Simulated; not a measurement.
# Thickness series of a Cd/SiC/TaN junction, part 5 of 7

Wanted: T(E), the conductance and its decay constant for Cd/SiC/TaN. The lower electrode is Cd hcp(0001), the upper one TaN rock salt(111); the barrier is SiC zinc blende(111) (whole bilayers). In the first transport cell, after relaxation, the nearest pair of electrode and barrier is Cd–C at 2.25 Å, along the normal, at the lower face and Ta–Si at 2.99 Å, at a slant, at the upper one. All share a net of side 3.097 Å, which strains the lower electrode by +2.2 %, the upper one by -0.9 % and the barrier by +0.0 %, against typed lattice constants near PBE's. The first steps treat the bulk electrodes alone.

PBE DFT, plane waves, PAW files (the session's first sound run).

So far, transmission at the Fermi level (a spin, zone mean): step 5 (the open system: T(E)) 0.0684; step 6 (conductance, atomic planes in the barrier 4, gap between the electrodes 7.81 Å) 0.178; step 7 (conductance, 32 atoms) 0.0885. Also channels of the lower lead: step 5 0.743; step 7 0.746.

## Step 8: Conductance on a fine mesh, atomic planes in the barrier 8, gap between the electrodes 12.86 Å

Level of this step: PBE DFT, plane waves, PAW files; ballistic transmission by layer matching between semi-infinite leads.

System of this step: Cd/SiC/TaN. The cell holds 34 atoms: 11 Cd, 4 C, 4 Si, 8 Ta and 7 N. Its edges and angles: a = 3.097 Å, b = 3.097 Å, c = 73.183 Å, α = 90.0°, β = 90.0°, γ = 120.0°. Regions: left electrode, 11 atoms (11 Cd); barrier, 8 atoms (4 C and 4 Si); right electrode, 15 atoms (8 Ta and 7 N). Vacuum lies along c.

Barrier layers are added or taken out in the middle, and the relaxed faces stay.

Contents of input.yaml:

```yaml
crystal:
  lattice:
    - [3.097, 0.0, 0.0]
    - [-1.5485, 2.6820806755, 0.0]
    - [0.0, 0.0, 73.1834183738]
  atoms:
    - { symbol: Cd, position: [0.33333333, 0.66666667, 0.0956500824] }
    - { symbol: Cd, position: [0.0, 0.0, 0.134878544] }
    - { symbol: Cd, position: [0.33333333, 0.66666667, 0.1741070056] }
    - { symbol: Cd, position: [0.0, 0.0, 0.2133354672] }
    - { symbol: Cd, position: [0.33333333, 0.66666667, 0.2525639288] }
    - { symbol: Cd, position: [0.0, 0.0, 0.2917923904] }
    - { symbol: Cd, position: [0.33333333, 0.66666667, 0.331020852] }
    - { symbol: Cd, position: [0.0, 0.0, 0.3702493136] }
    - { symbol: Cd, position: [0.33333333, 0.66666667, 0.4094777752] }
    - { symbol: Cd, position: [0.0, 0.0, 0.4487062368] }
    - { symbol: Cd, position: [0.33333333, 0.66666667, 0.4824049245] }
    - { symbol: C, position: [0.33333333, 0.66666667, 0.5131652594] }
    - { symbol: Si, position: [0.66666667, 0.33333333, 0.5206045514] }
    - { symbol: C, position: [0.66666667, 0.33333333, 0.5470329638] }
    - { symbol: Si, position: [0.0, 0.0, 0.5553294855] }
    - { symbol: C, position: [0.0, 0.0, 0.5815553141] }
    - { symbol: Si, position: [0.33333333, 0.66666667, 0.5898518357] }
    - { symbol: C, position: [0.33333333, 0.66666667, 0.6160776643] }
    - { symbol: Si, position: [0.66666667, 0.33333333, 0.625418872] }
    - { symbol: Ta, position: [0.0, 0.0, 0.6581130702] }
    - { symbol: "N", position: [0.33333333, 0.66666667, 0.6753941916] }
    - { symbol: Ta, position: [0.66666667, 0.33333333, 0.6930061705] }
    - { symbol: "N", position: [0.0, 0.0, 0.7106181495] }
    - { symbol: Ta, position: [0.33333333, 0.66666667, 0.7282301284] }
    - { symbol: "N", position: [0.66666667, 0.33333333, 0.7458421073] }
    - { symbol: Ta, position: [0.0, 0.0, 0.7634540862] }
    - { symbol: "N", position: [0.33333333, 0.66666667, 0.7810660651] }
    - { symbol: Ta, position: [0.66666667, 0.33333333, 0.7986780441] }
    - { symbol: "N", position: [0.0, 0.0, 0.816290023] }
    - { symbol: Ta, position: [0.33333333, 0.66666667, 0.8339020019] }
    - { symbol: "N", position: [0.66666667, 0.33333333, 0.8515139808] }
    - { symbol: Ta, position: [0.0, 0.0, 0.8691259597] }
    - { symbol: "N", position: [0.33333333, 0.66666667, 0.8867379387] }
    - { symbol: Ta, position: [0.66666667, 0.33333333, 0.9043499176] }
kpoints:
  mp_grid: { grid: [12, 12, 1] }
scf:
  occupations: { method: fermi_dirac, width: 0.1 }
  max_iter: 150
hamiltonian:
  xc: pbe
output:
  transmission:
    kmesh: [30, 30]
    e_range: [-0.26, 0.27]
    de: 0.0375
    leads: [[4, 6], [26, 28]]
```

On the command line:

```sh
$ dft run input.yaml --threads 4 --pin off --max-ram 10240MiB --backend cpu --events-out ev --progress --plain --runs-dir out
```

Numbers of over 12 decimals in the logs are rounded to 6 here.

The program printed:

```text
[...]
Crystal: 34 atoms, lattice volume = 607.891 Å³
Basis set: ecut = 420 eV, 11813 PW (Γ)
Bands: 235, of which v1, the nominal top of the filled ones, is band 196 counted from 1 (195 counted from 0)
Symmetry: 6 space group operations
[...]
k-points: 19 of 144 (time reversal used)
[...]
channels       : 7.455556e-1 a spin
[...]
slowest decay  : 0.0071 /Å at (0.3667, 0.2333)
[...]
filled         : 18.8 meV under the level at which it is neutral
    channels       : 1.786667e0 a spin
[...]
slowest decay  : 0.0330 /Å at (0.3333, 0.3333)
  junction   : crystal 0 to crystal 1, 19.92 to 55.74 Å
    transmission   : 4.852210e-2 a spin
[...]
resistance     : 3.0397e-2 Ω µm² beyond half of each lead's own
[key lines of the parts left out:]
SCF converged after 10 iterations
Free energy (F): -176502.095987 eV
Fermi energy:    12.139695 eV
```

The job ended after 7.8 min (4 threads of Arm Neoverse N1, shared host; peak memory 4 GiB).

One spin. Transmission, zone mean against energy, zero at the Fermi level:

| energy (eV) | transmission, zone mean |
| --- | --- |
| -0.260 | 0.0493 |
| -0.223 | 0.0430 |
| -0.185 | 0.0375 |
| -0.147 | 0.0321 |
| -0.110 | 0.0295 |
| -0.072 | 0.0325 |
| -0.035 | 0.0245 |
| 0.003 | 0.0485 |
| 0.040 | 0.0313 |
| 0.077 | 0.0175 |
| 0.115 | 0.0146 |
| 0.152 | 0.0158 |
| 0.190 | 0.0123 |
| 0.228 | 0.0108 |
| 0.265 | 0.0101 |

G = 3.2e13 S/m² (1/G = 0.0314 Ω µm²), 0.41 times the step before of this kind. The largest error estimate is 64 %, from the leads' potential steps. In the worse lead the potential repeats within 24 meV, which the program lets pass, though it still puts 64 % of error on the junction's conductance through them.

## Step 9: Conductance, atomic planes in the barrier 10, gap between the electrodes 15.39 Å

System of this step: Cd/SiC/TaN. The cell holds 36 atoms: 11 Cd, 5 C, 5 Si, 8 Ta and 7 N. Its edges and angles: a = 3.097 Å, b = 3.097 Å, c = 75.710 Å, α = 90.0°, β = 90.0°, γ = 120.0°. Regions: left electrode, 11 atoms (11 Cd); barrier, 10 atoms (5 C and 5 Si); right electrode, 15 atoms (8 Ta and 7 N). Vacuum lies along c.

Barrier layers are added or taken out in the middle, and the relaxed faces stay.

Contents of input.yaml:

```yaml
crystal:
  lattice:
    - [3.097, 0.0, 0.0]
    - [-1.5485, 2.6820806755, 0.0]
    - [0.0, 0.0, 75.709881972]
  atoms:
    - { symbol: Cd, position: [0.33333333, 0.66666667, 0.0924582078] }
    - { symbol: Cd, position: [0.0, 0.0, 0.1303776028] }
    - { symbol: Cd, position: [0.33333333, 0.66666667, 0.1682969977] }
    - { symbol: Cd, position: [0.0, 0.0, 0.2062163927] }
    - { symbol: Cd, position: [0.33333333, 0.66666667, 0.2441357877] }
    - { symbol: Cd, position: [0.0, 0.0, 0.2820551826] }
    - { symbol: Cd, position: [0.33333333, 0.66666667, 0.3199745776] }
    - { symbol: Cd, position: [0.0, 0.0, 0.3578939726] }
    - { symbol: Cd, position: [0.33333333, 0.66666667, 0.3958133675] }
    - { symbol: Cd, position: [0.0, 0.0, 0.4337327625] }
    - { symbol: Cd, position: [0.33333333, 0.66666667, 0.4663069139] }
    - { symbol: C, position: [0.33333333, 0.66666667, 0.4960407664] }
    - { symbol: Si, position: [0.66666667, 0.33333333, 0.5032318067] }
    - { symbol: C, position: [0.66666667, 0.33333333, 0.5287782944] }
    - { symbol: Si, position: [0.0, 0.0, 0.5367979584] }
    - { symbol: C, position: [0.0, 0.0, 0.5621486224] }
    - { symbol: Si, position: [0.33333333, 0.66666667, 0.5701682864] }
    - { symbol: C, position: [0.33333333, 0.66666667, 0.5955189505] }
    - { symbol: Si, position: [0.66666667, 0.33333333, 0.6035386145] }
    - { symbol: C, position: [0.66666667, 0.33333333, 0.6288892785] }
    - { symbol: Si, position: [0.0, 0.0, 0.6379187671] }
    - { symbol: Ta, position: [0.33333333, 0.66666667, 0.6695219492] }
    - { symbol: "N", position: [0.66666667, 0.33333333, 0.6862263939] }
    - { symbol: Ta, position: [0.0, 0.0, 0.7032506553] }
    - { symbol: "N", position: [0.33333333, 0.66666667, 0.7202749167] }
    - { symbol: Ta, position: [0.66666667, 0.33333333, 0.7372991781] }
    - { symbol: "N", position: [0.0, 0.0, 0.7543234396] }
    - { symbol: Ta, position: [0.33333333, 0.66666667, 0.771347701] }
    - { symbol: "N", position: [0.66666667, 0.33333333, 0.7883719624] }
    - { symbol: Ta, position: [0.0, 0.0, 0.8053962238] }
    - { symbol: "N", position: [0.33333333, 0.66666667, 0.8224204852] }
    - { symbol: Ta, position: [0.66666667, 0.33333333, 0.8394447466] }
    - { symbol: "N", position: [0.0, 0.0, 0.856469008] }
    - { symbol: Ta, position: [0.33333333, 0.66666667, 0.8734932694] }
    - { symbol: "N", position: [0.66666667, 0.33333333, 0.8905175308] }
    - { symbol: Ta, position: [0.0, 0.0, 0.9075417922] }
kpoints:
  mp_grid: { grid: [12, 12, 1] }
scf:
  occupations: { method: fermi_dirac, width: 0.1 }
  max_iter: 150
hamiltonian:
  xc: pbe
output:
  transmission:
    kmesh: [30, 30]
    e_range: [-0.26, 0.27]
    de: 0.0375
    leads: [[4, 6], [28, 30]]
```

The program printed:

```text
[...]
Crystal: 36 atoms, lattice volume = 628.877 Å³
Basis set: ecut = 420 eV, 12253 PW (Γ)
Bands: 240, of which v1, the nominal top of the filled ones, is band 200 counted from 1 (199 counted from 0)
Symmetry: 6 space group operations
[...]
k-points: 19 of 144 (time reversal used)
[...]
crystal 1  : N1Ta1, at the sites [28, 30], period 2.5778 Å, over 18.04 Å; its Hamiltonian steps by up to 13.6 meV
[...]
filled         : 19.4 meV under the level at which it is neutral
    channels       : 1.786667e0 a spin
[...]
slowest decay  : 0.0329 /Å at (0.3333, 0.3333)
  junction   : crystal 0 to crystal 1, 19.92 to 58.53 Å
    transmission   : 2.530592e-2 a spin
[...]
resistance     : 6.5206e-2 Ω µm² beyond half of each lead's own
[key lines of the parts left out:]
SCF converged after 10 iterations
Free energy (F): -177389.248538 eV
Fermi energy:    12.059051 eV
```

Run time: 9 min. Hardware: 4 threads; peak memory 4.2 GiB; 34 min of CPU time.

One spin. Table of transmission, zone mean by energy, zero at the Fermi level:

| energy (eV) | transmission, zone mean |
| --- | --- |
| -0.260 | 0.0256 |
| -0.223 | 0.0209 |
| -0.185 | 0.0173 |
| -0.147 | 0.0143 |
| -0.110 | 0.0125 |
| -0.072 | 0.0168 |
| -0.035 | 0.0115 |
| 0.003 | 0.0253 |
| 0.040 | 0.00974 |
| 0.077 | 0.00584 |
| 0.115 | 0.00496 |
| 0.152 | 0.00516 |
| 0.190 | 0.00404 |
| 0.228 | 0.00347 |
| 0.265 | 0.00317 |

G = 1.5e13 S/m² (1/G = 0.0662 Ω µm²), 0.47 times the step before of this kind. The largest error estimate is 46 %, from the leads' potential steps. In the worse lead the potential repeats within 24 meV, which the program lets pass, though it still puts 46 % of error on the junction's conductance through them.

## Step 10: Conductance, atomic planes in the barrier 12, gap between the electrodes 17.91 Å

System of this step: Cd/SiC/TaN. The cell holds 38 atoms: 11 Cd, 6 C, 6 Si, 8 Ta and 7 N. Its edges and angles: a = 3.097 Å, b = 3.097 Å, c = 78.236 Å, α = 90.0°, β = 90.0°, γ = 120.0°. Regions: left electrode, 11 atoms (11 Cd); barrier, 12 atoms (6 C and 6 Si); right electrode, 15 atoms (8 Ta and 7 N). Vacuum lies along c.

Barrier layers are added or taken out in the middle, and the relaxed faces stay.

Contents of input.yaml:

```yaml
crystal:
  lattice:
    - [3.097, 0.0, 0.0]
    - [-1.5485, 2.6820806755, 0.0]
    - [0.0, 0.0, 78.2363455703]
  atoms:
    - { symbol: Cd, position: [0.33333333, 0.66666667, 0.0894724817] }
    - { symbol: Cd, position: [0.0, 0.0, 0.1261673567] }
    - { symbol: Cd, position: [0.33333333, 0.66666667, 0.1628622316] }
    - { symbol: Cd, position: [0.0, 0.0, 0.1995571066] }
    - { symbol: Cd, position: [0.33333333, 0.66666667, 0.2362519815] }
    - { symbol: Cd, position: [0.0, 0.0, 0.2729468565] }
    - { symbol: Cd, position: [0.33333333, 0.66666667, 0.3096417315] }
    - { symbol: Cd, position: [0.0, 0.0, 0.3463366064] }
    - { symbol: Cd, position: [0.33333333, 0.66666667, 0.3830314814] }
    - { symbol: Cd, position: [0.0, 0.0, 0.4197263563] }
    - { symbol: Cd, position: [0.33333333, 0.66666667, 0.4512486001] }
    - { symbol: C, position: [0.33333333, 0.66666667, 0.4800222659] }
    - { symbol: Si, position: [0.66666667, 0.33333333, 0.4869810881] }
    - { symbol: C, position: [0.66666667, 0.33333333, 0.5117026104] }
    - { symbol: Si, position: [0.0, 0.0, 0.5194632977] }
    - { symbol: C, position: [0.0, 0.0, 0.5439953201] }
    - { symbol: Si, position: [0.33333333, 0.66666667, 0.5517560075] }
    - { symbol: C, position: [0.33333333, 0.66666667, 0.5762880299] }
    - { symbol: Si, position: [0.66666667, 0.33333333, 0.5840487172] }
    - { symbol: C, position: [0.66666667, 0.33333333, 0.6085807396] }
    - { symbol: Si, position: [0.0, 0.0, 0.6163414269] }
    - { symbol: C, position: [0.0, 0.0, 0.6408734494] }
    - { symbol: Si, position: [0.33333333, 0.66666667, 0.6496113513] }
    - { symbol: Ta, position: [0.66666667, 0.33333333, 0.680193981] }
    - { symbol: "N", position: [0.0, 0.0, 0.6963589939] }
    - { symbol: Ta, position: [0.33333333, 0.66666667, 0.7128334958] }
    - { symbol: "N", position: [0.66666667, 0.33333333, 0.7293079977] }
    - { symbol: Ta, position: [0.0, 0.0, 0.7457824995] }
    - { symbol: "N", position: [0.33333333, 0.66666667, 0.7622570014] }
    - { symbol: Ta, position: [0.66666667, 0.33333333, 0.7787315033] }
    - { symbol: "N", position: [0.0, 0.0, 0.7952060052] }
    - { symbol: Ta, position: [0.33333333, 0.66666667, 0.811680507] }
    - { symbol: "N", position: [0.66666667, 0.33333333, 0.8281550089] }
    - { symbol: Ta, position: [0.0, 0.0, 0.8446295108] }
    - { symbol: "N", position: [0.33333333, 0.66666667, 0.8611040126] }
    - { symbol: Ta, position: [0.66666667, 0.33333333, 0.8775785145] }
    - { symbol: "N", position: [0.0, 0.0, 0.8940530164] }
    - { symbol: Ta, position: [0.33333333, 0.66666667, 0.9105275183] }
kpoints:
  mp_grid: { grid: [12, 12, 1] }
scf:
  occupations: { method: fermi_dirac, width: 0.1 }
  max_iter: 150
hamiltonian:
  xc: pbe
output:
  transmission:
    kmesh: [30, 30]
    e_range: [-0.26, 0.27]
    de: 0.0375
    leads: [[4, 6], [30, 32]]
```

The program printed:

```text
[...]
Crystal: 38 atoms, lattice volume = 649.863 Å³
Basis set: ecut = 420 eV, 12621 PW (Γ)
Bands: 245, of which v1, the nominal top of the filled ones, is band 204 counted from 1 (203 counted from 0)
Symmetry: 6 space group operations
[...]
k-points: 19 of 144 (time reversal used)
[...]
channels       : 7.455556e-1 a spin
[...]
slowest decay  : 0.0068 /Å at (0.3667, 0.2333)
[...]
filled         : 19.4 meV under the level at which it is neutral
    channels       : 1.786667e0 a spin
[...]
slowest decay  : 0.0329 /Å at (0.3333, 0.3333)
  junction   : crystal 0 to crystal 1, 19.92 to 61.06 Å
    transmission   : 6.472239e-3 a spin
[...]
resistance     : 1.9708e-1 Ω µm² beyond half of each lead's own
[key lines of the parts left out:]
SCF converged after 11 iterations
Free energy (F): -178276.402884 eV
Fermi energy:    11.984578 eV
```

Elapsed: 9.2 min, on 4 threads; peak memory 4.4 GiB.

One spin. Transmission, zone mean against energy, zero at the Fermi level:

| energy (eV) | transmission, zone mean |
| --- | --- |
| -0.260 | 0.0133 |
| -0.223 | 0.0103 |
| -0.185 | 0.00805 |
| -0.147 | 0.00634 |
| -0.110 | 0.00518 |
| -0.072 | 0.00643 |
| -0.035 | 0.00456 |
| 0.003 | 0.00647 |
| 0.040 | 0.00319 |
| 0.077 | 0.00210 |
| 0.115 | 0.00174 |
| 0.152 | 0.00176 |
| 0.190 | 0.00136 |
| 0.228 | 0.00114 |
| 0.265 | 0.00102 |

G = 5.0e12 S/m² (1/G = 0.198 Ω µm²), 0.33 times the step before of this kind. The largest error estimate is 61 %, from the leads' potential steps. In the worse lead the potential repeats within 24 meV, which the program lets pass, though it still puts 61 % of error on the junction's conductance through them.

## Step 11: The series together

Times are for 4 threads of Arm Neoverse N1, shared host. Results by setting:

| no. | gap between the electrodes (Å) | junction conductance (S/m²) | resistance-area product beyond the leads (Ω um²) | time | memory (GiB) |
| --- | --- | --- | --- | --- | --- |
| 1 | 7.81 | 1.73e14 | 0.004756 | 6.6 min | 3.6 |
| 2 | 10.33 | 7.78e13 | 0.01184 | 7.1 min | 3.8 |
| 3 | 12.86 | 3.18e13 | 0.03040 | 7.8 min | 4.0 |
| 4 | 15.39 | 1.51e13 | 0.06521 | 9 min | 4.2 |
| 5 | 17.91 | 5.05e12 | 0.1971 | 9.2 min | 4.4 |

The runs together. Table of transmission, zone mean by energy, zero at the Fermi level:

| energy (eV) | 7.81 | 10.33 | 12.86 | 15.39 | 17.91 |
| --- | --- | --- | --- | --- | --- |
| -0.260 | 0.208 | 0.102 | 0.0493 | 0.0256 | 0.0133 |
| -0.223 | 0.210 | 0.0948 | 0.0430 | 0.0209 | 0.0103 |
| -0.185 | 0.219 | 0.0868 | 0.0375 | 0.0173 | 0.00805 |
| -0.147 | 0.200 | 0.0795 | 0.0321 | 0.0143 | 0.00634 |
| -0.110 | 0.197 | 0.0801 | 0.0295 | 0.0125 | 0.00518 |
| -0.072 | 0.200 | 0.0767 | 0.0325 | 0.0168 | 0.00643 |
| -0.035 | 0.191 | 0.0864 | 0.0245 | 0.0115 | 0.00456 |
| 0.003 | 0.178 | 0.0885 | 0.0485 | 0.0253 | 0.00647 |
| 0.040 | 0.182 | 0.0840 | 0.0313 | 0.00974 | 0.00319 |
| 0.077 | 0.191 | 0.0585 | 0.0175 | 0.00584 | 0.00210 |
| 0.115 | 0.169 | 0.0464 | 0.0146 | 0.00496 | 0.00174 |
| 0.152 | 0.163 | 0.0491 | 0.0158 | 0.00516 | 0.00176 |
| 0.190 | 0.148 | 0.0420 | 0.0123 | 0.00404 | 0.00136 |
| 0.228 | 0.139 | 0.0351 | 0.0108 | 0.00347 | 0.00114 |
| 0.265 | 0.134 | 0.0339 | 0.0101 | 0.00317 | 0.00102 |

## Step 12: Decay with thickness

This step: Fit of the logarithm of the conductance against the barrier's thickness, from PBE DFT, plane waves, PAW files.

No new run: the logarithm is fitted against the thickness.

This step gave:

```
decay constant of the conductance : 0.34 Å⁻¹
r.m.s. misfit of ln G             : 0.08
```

From the end points alone, β = ln(1.73e+14 / 5.05e+12) / 10.10 Å = 3.54 / 10.10 Å = 0.35 Å⁻¹. One end point carries an error estimate of 61 %; a factor of 1.6 on it would move β by 0.05 Å⁻¹.

[end of part 5 of 7]

[Logs are printed without paths, hosts, clocks, repeated set-up lines and the standing remarks that a program may print on its own settings, such as how far it seeks lower states.]

[Hosts, paths, dates, database ids (printed as entryN), source tags and the programs' standing remarks are cut or masked in the printed files.]
